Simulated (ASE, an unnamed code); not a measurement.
# Settings and their price: twisted Ti2CO2 MXene bilayer, 38.21° (70 atoms)

The cell holds 70 atoms: 14 C, 28 Ti and 28 O. Its edges and angles: a = 8.017 Å, b = 8.017 Å, c = 27.780 Å, α = 90.0°, β = 90.0°, γ = 120.0°. It derives from Ti2CO2 (Ti2CO2 MXene). Ti2CO2 MXene (a = 3.03 Å) under Ti2CO2 MXene (a = 3.03 Å), bilayer, commensurate cell of 7 unit cells a layer, twist 38.21 deg; facing planes 2.9 Å apart; 16 Å of vacuum; layers as built, displaced by a Gaussian of 0.01 Å. Regions: layer 1, 35 atoms (7 C, 14 Ti and 14 O); layer 2, 35 atoms (7 C, 14 Ti and 14 O). Vacuum lies along c.

Geometry: as in the input.

Reference run: Kohn-Sham DFT, PBE+D3(BJ), PAW (set soft_2), plane waves (unnamed code), cutoff 420 eV, k-mesh 2×2×1, gaussian smearing of 0.025 eV.

- r.m.s. force component: 0.1991 eV/Å
- gap (highest filled to lowest empty level): 0.2705 eV
- SCF cycles: 13
- time: 6.1 min on 4 threads of Arm Neoverse V1, shared host

Q: Estimate how much each variant changes the results, and its time and memory.
- functional RPBE+D3(BJ)
- cutoff 250 eV
- Γ point alone
- functional LDA (no dispersion)
- isolated slab (cell lengthened by the program)

Each row is set against the plane-wave reference (Kohn-Sham DFT, PBE+D3(BJ), PAW (set soft_2), plane waves; r.m.s. force component 0.199 eV/Å). Energies are set beside the reference only for runs with its functional, potentials and electron count. Times are for 4 threads of Arm Neoverse V1, shared host. The reference's time includes Bader charges, ELF and grids, which some other runs skip.

```
                                           run  Δ force, r.m.s. (meV/Å)  share of r.m.s. force (%)  Δ energy (meV/atom)  Δ gap (eV)  cycles     time  host memory (GiB)
                                     reference                        -                          -                    -           -      13  6.1 min                5.6
                        functional RPBE+D3(BJ)                      502                        252                    -      0.0252      13  1.9 min                5.6
                                 cutoff 250 eV                      307                        154                 1225     -0.0381      14     64 s                4.6
                                 Γ point alone                      138                       69.5                 17.2       0.254      13     25 s                1.8
                functional LDA (no dispersion)                      249                        125                    -      -0.065      14    2 min                5.4
isolated slab (cell lengthened by the program)                    0.246                      0.123                0.320     -0.0022      14  4.2 min                6.0
```

Among the changes of functional, dispersion, potentials or spin set against this reference, functional RPBE+D3(BJ) moves the forces most, by 502 meV/Å r.m.s. (252 %). Among numerical settings the force difference runs from 138 meV/Å (Γ point alone) to 307 meV/Å (cutoff 250 eV). The main run has no spin polarisation, so moments on Ti can't form in it, and no Hubbard term.

[Logs are printed without paths, hosts, clocks, repeated set-up lines and the standing remarks that a program may print on its own settings, such as how far it seeks lower states.]

[Hosts, paths, dates, database ids (printed as entryN), source tags and the programs' standing remarks are cut or masked in the printed files.]
